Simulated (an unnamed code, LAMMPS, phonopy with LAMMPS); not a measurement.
## AlH3 (Pm-3m): interatomic potentials against DFT phonons

How near do fitted potentials come to DFT for the vibrations of AlH3 (Pm-3m)?

Program: the unnamed code. Level of theory: DFT LDA, scalar-relativistic, plane waves, PAW (first level). Results are calculated unless marked as measured.

The structure was built from a prototype and need not be the compound's stable phase.

### Step 1. Set-up

It takes space group Pm-3m (No. 221, cubic). The conventional cell has a = 3.754 Å, b = 3.754 Å, c = 3.754 Å, α = 90.00°, β = 90.00°, γ = 90.00°. Nearest to Al lie 6 H at 1.88 Å. Nearest to H lie 2 Al at 1.88 Å. Farther neighbours are not listed.

Structure file:

```cif
data_structure
_symmetry_space_group_name_H-M 'P 1'
_symmetry_Int_Tables_number 1
_cell_length_a 3.7539
_cell_length_b 3.7539
_cell_length_c 3.7539
_cell_angle_alpha 90.000
_cell_angle_beta 90.000
_cell_angle_gamma 90.000
_cell_volume 52.90
loop_
_atom_site_label
_atom_site_type_symbol
_atom_site_fract_x
_atom_site_fract_y
_atom_site_fract_z
_atom_site_occupancy
Al1 Al 0.00000 0.00000 0.00000 1
H2 H 0.50000 0.00000 0.00000 1
H3 H 0.00000 0.50000 0.00000 1
H4 H 0.00000 0.00000 0.50000 1
```

### Step 2. A probe with smearing

A cheap run with smearing and empty bands tells whether the crystal has a gap, which sets the smearing width and the k meshes later on.

File input.yaml:

```yaml
crystal:
  lattice:
    - [3.7539, 0.0, 0.0]
    - [0.0, 3.7539, 0.0]
    - [0.0, 0.0, 3.7539]
  atoms:
    - { symbol: Al, position: [0.0, 0.0, 0.0] }
    - { symbol: H, position: [0.5, 0.0, 0.0] }
    - { symbol: H, position: [0.0, 0.5, 0.0] }
    - { symbol: H, position: [0.0, 0.0, 0.5] }
kpoints:
  mp_grid: { grid: [6, 6, 6] }
hamiltonian:
  xc: lda
scf:
  occupations: { method: gaussian, width: 0.1 }
output:
  forces: true
  stress: true
  eigenvalues: true
```

On the command line:

```sh
> dft run input.yaml --threads 2 --pin off --max-ram 5120MiB --backend cpu --events-out ev --progress --plain --runs-dir out
```

Numbers of over 12 decimals in the logs are rounded to 6 here.

Output:

```text
Engine: dft, x86_64-unknown-linux-gnu
Pseudopotentials: kind: paw
Pseudopotential: Al, paw, valence charge 3, recommended cutoff 420 eV (normal), Al.paw
Pseudopotential: H, paw, valence charge 1, recommended cutoff 420 eV (normal), H.paw
Functional definition: SPW92
  exchange = slater_x
  correlation = pw_c
Crystal: 4 atoms, lattice volume = 52.899 Å³
Basis set: ecut = 420 eV, 1021 PW (Γ)
Bands: 7, of which v1, the nominal top of the filled ones, is band 3 counted from 1 (2 counted from 0)
Symmetry: 48 space group operations
Space group: Pm-3m (ITA 221), of the structure as read, at distance tolerance 3.8e-5 Å
k-points: 20 of 216
Non-local potential: Al, projectors of the file, l = 0: 2, l = 1: 2, l = 2: 1
Non-local potential: H, projectors of the file, l = 0: 2, l = 1: 1
PAW form: soft (Blöchl's): semilocal exchange-correlation on the pseudo side does not see the compensation charge
[...]
E_smearing   = -0.001009  (= −TS)
  E_closure    = 0.000000  (closes the sum)
  Σ components = -559.041832   (vs F -559.041832, Δ=0.00e0)
--- Forces (eV/Å), atoms counted from 1 ---
  atom   1  Al     0.00000000    -0.00000000     0.00000000
  atom   2  H     -0.00000000    -0.00000000    -0.00000000
  atom   3  H      0.00000000    -0.00000000    -0.00000000
  atom   4  H      0.00000000     0.00000000     0.00000000
  max |Σ_I F_I| component: 2.38e-30 eV/Å
--- Stress (GPa, compression-positive) ---
      -11.025945       0.000000       0.000000
        0.000000     -11.025945       0.000000
        0.000000       0.000000     -11.025945
  P = ⅓ Tr σ = -11.0259 GPa (-110.259 kbar)
--- Band table (eV; the first three rows and the last of 20) ---
  k-point 0: bands = ["-8.3130", "-1.1021", "-1.1021", "3.4629", "3.4629", "3.4629", "7.1268"]
  k-point 1: bands = ["-8.0823", "-2.0262", "-1.0423", "3.6465", "3.6465", "4.0107", "8.1125"]
  k-point 2: bands = ["-7.4625", "-3.6271", "-0.9177", "4.0976", "4.0976", "5.1133", "8.4505"]
  k-point 19: bands = ["-3.5318", "-3.5318", "-3.5318", "-1.7378", "4.6261", "4.6261", "4.6261"]
[key lines of the parts left out:]
SCF converged after 6 iterations
Free energy (F): -559.041832 eV
Fermi energy:    -0.801097 eV
```

It took 0.36 s on 2 threads of Intel Xeon at 2.60GHz (Ice Lake), shared host; peak memory 0.31 GiB; 0.57 s of CPU time.

Worked out from the results:

| Item | Value |
| --- | --- |
| pressure | -11.03 GPa |
| volume per atom | 13.22 Å³ |
| gap on the k-mesh | 0 eV |

No gap opens on this mesh, so smearing is kept; the start stands at -11 GPa.

### Step 3. Rough relaxation

The start is far from rest, so a first relaxation with loose thresholds takes it most of the way.

input.yaml, as its differences from that of step 2:

```diff
@@ -20 +20,6 @@
   eigenvalues: true
+relax:
+  adjacent_minimum: "off"
+  f_tol: 0.05
+  max_steps: 80
+  cell: { stress_tol: 0.5 }
```

Output:

```text
[...]
Crystal: 4 atoms, lattice volume = 52.899 Å³
Basis set: ecut = 420 eV, 1021 PW (Γ)
Bands: 7, of which v1, the nominal top of the filled ones, is band 3 counted from 1 (2 counted from 0)
Symmetry: 48 space group operations
[...]
k-points: 20 of 216
[...]
SCF iter   1: F=—  HF=-559.056192 eV  |F-HF|=—  |Δ(HF+E_count)|=         —  Δρ=1.01e-2  dr2=4.49e-2  ethr=1.77e-3  ⟨swp⟩=5.7  Hψ=1248  notcnv=0
[...]
SCF iter   6: F=-559.041832 eV  HF=-559.041832 eV  |F-HF|=2.80e-10  |Δ(HF+E_count)|=   1.24e-8  Δρ=8.90e-7  dr2=4.45e-10  ethr=5.28e-10  ⟨swp⟩=1.9  Hψ=444  notcnv=0
SCF 1 converged in 6 iterations: F = -559.041832 eV  dr2 = 4.45e-10
[...]
SCF converged after 4 iterations
Free energy (F): -559.645293 eV
[...]
Internal energy: -559.645281 eV  (E = F + TS)
E sigma→0 (E₀):  -559.645287 eV
Entropy (-TS):   -0.000012 eV (-0.003 meV/atom)
Fermi energy:    1.007523 eV
[...]
--- Stress (GPa, compression-positive) ---
       -0.054935      -0.000000      -0.000000
       -0.000000      -0.054935      -0.000000
       -0.000000      -0.000000      -0.054935
  P = ⅓ Tr σ = -0.0549 GPa (-0.549 kbar)
--- Band table (eV; the first three rows and the last of 20) ---
[...]
--- Relaxed structure (3 steps of the walk, 3 accepted, 1 SCFs on fresh bases) ---
  F+E_penalty+E_count = -559.64529277 eV   max|allowed force component| = 1.190e-31 eV/Å   (the final SCF, on the basis selected at the relaxed cell)
  cell:  # Å, volume = 38.8857 Å³
    - [3.387895, 0, 0]
    - [0, 3.387895, 0.0]
    - [0, 0.0, 3.387895]
  atoms:
    - { symbol: Al, position: [0, 0, 0] }
    - { symbol: H, position: [0.5, 0, 0] }
    - { symbol: H, position: [0, 0.5, 0] }
    - { symbol: H, position: [0, 0, 0.5] }
```

Run time: 1.4 s. Hardware: 2 threads; peak memory 0.34 GiB.

Relaxation path:

```
step  energy less that of the first step (eV)  largest force component (eV/Å)  pressure (GPa)  volume (Å³)
   1                                   0.0000                          0.0000          -11.03        52.90
   2                                  -0.4367                          0.0000           -7.21        45.53
   3                                  -0.6084                          0.0000            0.07        38.89
  4*                                  -0.6035                          0.0000           -0.05        38.89
```

Relaxation steps marked * repeat the geometry before them on a plane-wave basis chosen anew for their cell, so energy and pressure can jump there.

The run keeps the 48 symmetry operations that it works with, so distortions that break them were not tested.

```csv
"conventional cell, symmetrised",before,after,change
a (Å),3.754,3.388,-9.8 %
b (Å),3.754,3.388,-9.8 %
c (Å),3.754,3.388,-9.8 %
volume (Å³/atom),13.22,9.72,-26.5 %
```

Final coordinates:

```xyz
4
Lattice="3.3879 0.0000 0.0000 0.0000 3.3879 0.0000 0.0000 0.0000 3.3879" Properties=species:S:1:pos:R:3 pbc="T T T"
Al    0.0000    0.0000    0.0000
H     1.6939    0.0000    0.0000
H     0.0000    1.6939    0.0000
H     0.0000    0.0000    1.6939
```

Numbers from this step:

* pressure: -0.05493 GPa
* volume per atom: 9.721 Å³
* gap on the k-mesh: 0.4171 eV

### Step 4. Relaxing the cell and atoms

Harmonic phonons need atoms free of forces, and the cell at zero pressure is wanted, so the reference level first brings cell and atoms to rest.

File input.yaml:

```yaml
crystal:
  lattice:
    - [3.38789475, 0.0, 0.0]
    - [0.0, 3.38789475, 0.0]
    - [0.0, 0.0, 3.38789475]
  atoms:
    - { symbol: Al, position: [0.0, 0.0, 0.0] }
    - { symbol: H, position: [0.5, 0.0, 0.0] }
    - { symbol: H, position: [0.0, 0.5, 0.0] }
    - { symbol: H, position: [0.0, 0.0, 0.5] }
kpoints:
  mp_grid: { grid: [10, 10, 10] }
hamiltonian:
  xc: lda
scf:
  occupations: { method: gaussian, width: 0.02 }
output:
  forces: true
  stress: true
  eigenvalues: true
  write_density: true
  write_potential: true
  elf: true
  volumetric_format: npy
relax:
  adjacent_minimum: "off"
  f_tol: 0.005
  max_steps: 80
  cell: { stress_tol: 0.05 }
```

Output:

```text
[...]
Crystal: 4 atoms, lattice volume = 38.886 Å³
Basis set: ecut = 420 eV, 751 PW (Γ)
Bands: 7, of which v1, the nominal top of the filled ones, is band 3 counted from 1 (2 counted from 0)
Symmetry: 48 space group operations
[...]
k-points: 56 of 1000
[...]
SCF iter   1: F=—  HF=-559.662402 eV  |F-HF|=—  |Δ(HF+E_count)|=         —  Δρ=1.25e-2  dr2=4.18e-2  ethr=1.77e-3  ⟨swp⟩=5.9  Hψ=3564  notcnv=0
[...]
SCF iter   6: F=-559.645481 eV  HF=-559.645481 eV  |F-HF|=1.93e-12  |Δ(HF+E_count)|=  5.35e-11  Δρ=1.83e-7  dr2=6.37e-12  ethr=5.53e-11  ⟨swp⟩=4.4  Hψ=1647  notcnv=0
SCF 1 converged in 6 iterations: F = -559.645481 eV  dr2 = 6.37e-12
[...]
relax step   1: F+E_penalty+E_count = -559.64548148 eV  Δ(F+E_penalty+E_count) = +0.000e0 eV  max|allowed force component| = 4.227e-31 eV/Å  Δτ_max = 0.0000 Å  P = -0.052 GPa  Ω = 38.886 Å³  (6 SCF iters, accepted)
[...]
relax step   2: F+E_penalty+E_count = -559.64550937 eV  Δ(F+E_penalty+E_count) = -2.789e-5 eV  max|allowed force component| = 1.381e-30 eV/Å  Δτ_max = 0.0000 Å  P = -0.016 GPa  Ω = 38.864 Å³  energy of the carried Pulay correction = +2.321e-5 eV  (3 SCF iters, dr2 threshold 6.69e-9 eV, accepted)
[...]
relax step   3: F+E_penalty+E_count = -559.64548508 eV  Δ(F+E_penalty+E_count) = +2.428e-5 eV  max|allowed force component| = 1.450e-30 eV/Å  Δτ_max = 0.0000 Å  P = -0.017 GPa  Ω = 38.864 Å³  stress off target by 1.69e-2 GPa  SCF on the basis re-selected at this cell (its energy is not comparable with the rows above)  (3 SCF iters)
[...]
SCF converged after 3 iterations
Free energy (F): -559.645485 eV
[...]
Internal energy: -559.645485 eV  (E = F + TS)
E sigma→0 (E₀):  -559.645485 eV
Fermi energy:    1.000870 eV
[...]
--- Stress (GPa, compression-positive) ---
       -0.016939       0.000000      -0.000000
        0.000000      -0.016939       0.000000
       -0.000000       0.000000      -0.016939
  P = ⅓ Tr σ = -0.0169 GPa (-0.169 kbar)
--- Band table (eV; the first three rows and the last of 56) ---
[...]
--- Relaxed structure (2 steps of the walk, 2 accepted, 1 SCFs on fresh bases) ---
[...]
cell:  # Å, volume = 38.8637 Å³
    - [3.387255, 0, 0]
    - [0, 3.387255, 0.0]
    - [0, 0.0, 3.387255]
  atoms:
    - { symbol: Al, position: [0, 0, 0] }
    - { symbol: H, position: [0.500000, 0, 0] }
    - { symbol: H, position: [0, 0.500000, 0] }
    - { symbol: H, position: [0, 0, 0.500000] }
```

It took 1.6 s on 2 threads; peak memory 0.36 GiB; 2.8 s of CPU time.

Little changed from the start: no atom moved by 0.005 Å and no cell edge by 0.1 %.

Worked out from the results:

- pressure: -0.01694 GPa
- gap on the k-mesh: 0.4201 eV
- volume per atom: 9.716 Å³

### Step 5. Tight relaxation

Linear response wants forces and stress near zero, so the relaxation is tightened. Mesh or smearing change with it, which can move the cell a little.

File input.yaml:

```yaml
crystal:
  lattice:
    - [3.3872548932, 0.0, 0.0]
    - [0.0, 3.3872548932, 0.0]
    - [0.0, 0.0, 3.3872548932]
  atoms:
    - { symbol: Al, position: [0.0, 0.0, 0.0] }
    - { symbol: H, position: [0.5, 0.0, 0.0] }
    - { symbol: H, position: [0.0, 0.5, 0.0] }
    - { symbol: H, position: [0.0, 0.0, 0.5] }
kpoints:
  mp_grid: { grid: [12, 12, 12] }
hamiltonian:
  xc: lda
scf:
  occupations: { method: fixed }
output:
  forces: true
  stress: true
  eigenvalues: true
relax:
  adjacent_minimum: "off"
  f_tol: 0.001
  max_steps: 60
  cell: { stress_tol: 0.01 }
```

Output:

```text
[...]
Crystal: 4 atoms, lattice volume = 38.864 Å³
Basis set: ecut = 420 eV, 751 PW (Γ)
Bands: 7, of which v1, the nominal top of the filled ones, is band 3 counted from 1 (2 counted from 0)
Symmetry: 48 space group operations
[...]
k-points: 84 of 1728
[...]
SCF iter   1: F=—  HF=-559.662446 eV  |F-HF|=—  |Δ(HF+E_count)|=         —  Δρ=1.25e-2  dr2=4.18e-2  ethr=1.77e-3  ⟨swp⟩=4.3  Hψ=4340  notcnv=0  defer=122
[...]
SCF iter   6: F=-559.645498 eV  HF=-559.645498 eV  |F-HF|=2.16e-12  |Δ(HF+E_count)|=  1.16e-11  Δρ=1.40e-7  dr2=3.77e-12  ethr=4.70e-11  ⟨swp⟩=3.0  Hψ=3078  notcnv=0
SCF 1 converged in 6 iterations: F = -559.645498 eV  dr2 = 3.77e-12
[...]
relax step   1: F+E_penalty+E_count = -559.64549818 eV  Δ(F+E_penalty+E_count) = +0.000e0 eV  max|allowed force component| = 1.855e-30 eV/Å  Δτ_max = 0.0000 Å  P = -0.017 GPa  Ω = 38.864 Å³  (6 SCF iters, dr2 threshold 1.00e-7 eV, accepted)
[...]
relax step   2: F+E_penalty+E_count = -559.64550631 eV  Δ(F+E_penalty+E_count) = -8.131e-6 eV  max|allowed force component| = 4.227e-31 eV/Å  Δτ_max = 0.0000 Å  P = -0.005 GPa  Ω = 38.856 Å³  energy of the carried Pulay correction = +7.623e-6 eV  (3 SCF iters, dr2 threshold 7.28e-10 eV, accepted)
[...]
relax step   3: F+E_penalty+E_count = -559.64548962 eV  Δ(F+E_penalty+E_count) = +1.668e-5 eV  max|allowed force component| = 2.160e-31 eV/Å  Δτ_max = 0.0000 Å  P = -0.006 GPa  Ω = 38.856 Å³  stress off target by 5.67e-3 GPa  SCF on the basis re-selected at this cell (its energy is not comparable with the rows above)  (4 SCF iters)
[...]
SCF converged after 4 iterations
Free energy (F): -559.645490 eV
[...]
Internal energy: -559.645490 eV  (E = F + TS)
E sigma→0 (E₀):  -559.645490 eV
Fermi energy:    0.791422 eV
[...]
--- Stress (GPa, compression-positive) ---
       -0.005668       0.000000       0.000000
        0.000000      -0.005668       0.000000
        0.000000       0.000000      -0.005668
  P = ⅓ Tr σ = -0.0057 GPa (-0.057 kbar)
--- Band table (eV; the first three rows and the last of 84) ---
[...]
--- Relaxed structure (2 steps of the walk, 2 accepted, 1 SCFs on fresh bases) ---
[...]
cell:  # Å, volume = 38.8564 Å³
    - [3.387044, 0.0, 0.0]
    - [0.0, 3.387044, 0]
    - [0.0, 0, 3.387044]
  atoms:
    - { symbol: Al, position: [0, 0, 0] }
    - { symbol: H, position: [0.5, 0, 0] }
    - { symbol: H, position: [0, 0.5, 0] }
    - { symbol: H, position: [0, 0, 0.5] }
```

The job ended after 1.9 s (2 threads; peak memory 0.37 GiB; 3.5 s of CPU time).

Little changed from the start: no atom moved by 0.005 Å and no cell edge by 0.1 %.

Numbers from this step:

* pressure: -0.005668 GPa
* gap on the k-mesh: 0.4211 eV
* volume per atom: 9.714 Å³

The pressure is down to 0.006 GPa. A gap of 0.42 eV has opened in the relaxed cell.

(Part 1 of 3 ends here.)

[Host names and launcher messages were left out of these logs when they were recorded.]

[Logs are printed without paths, hosts, clocks, repeated set-up lines and the standing remarks that a program may print on its own settings, such as how far it seeks lower states.]

[Hosts, paths, dates, database ids (printed as entryN), source tags and the programs' standing remarks are cut or masked in the printed files.]
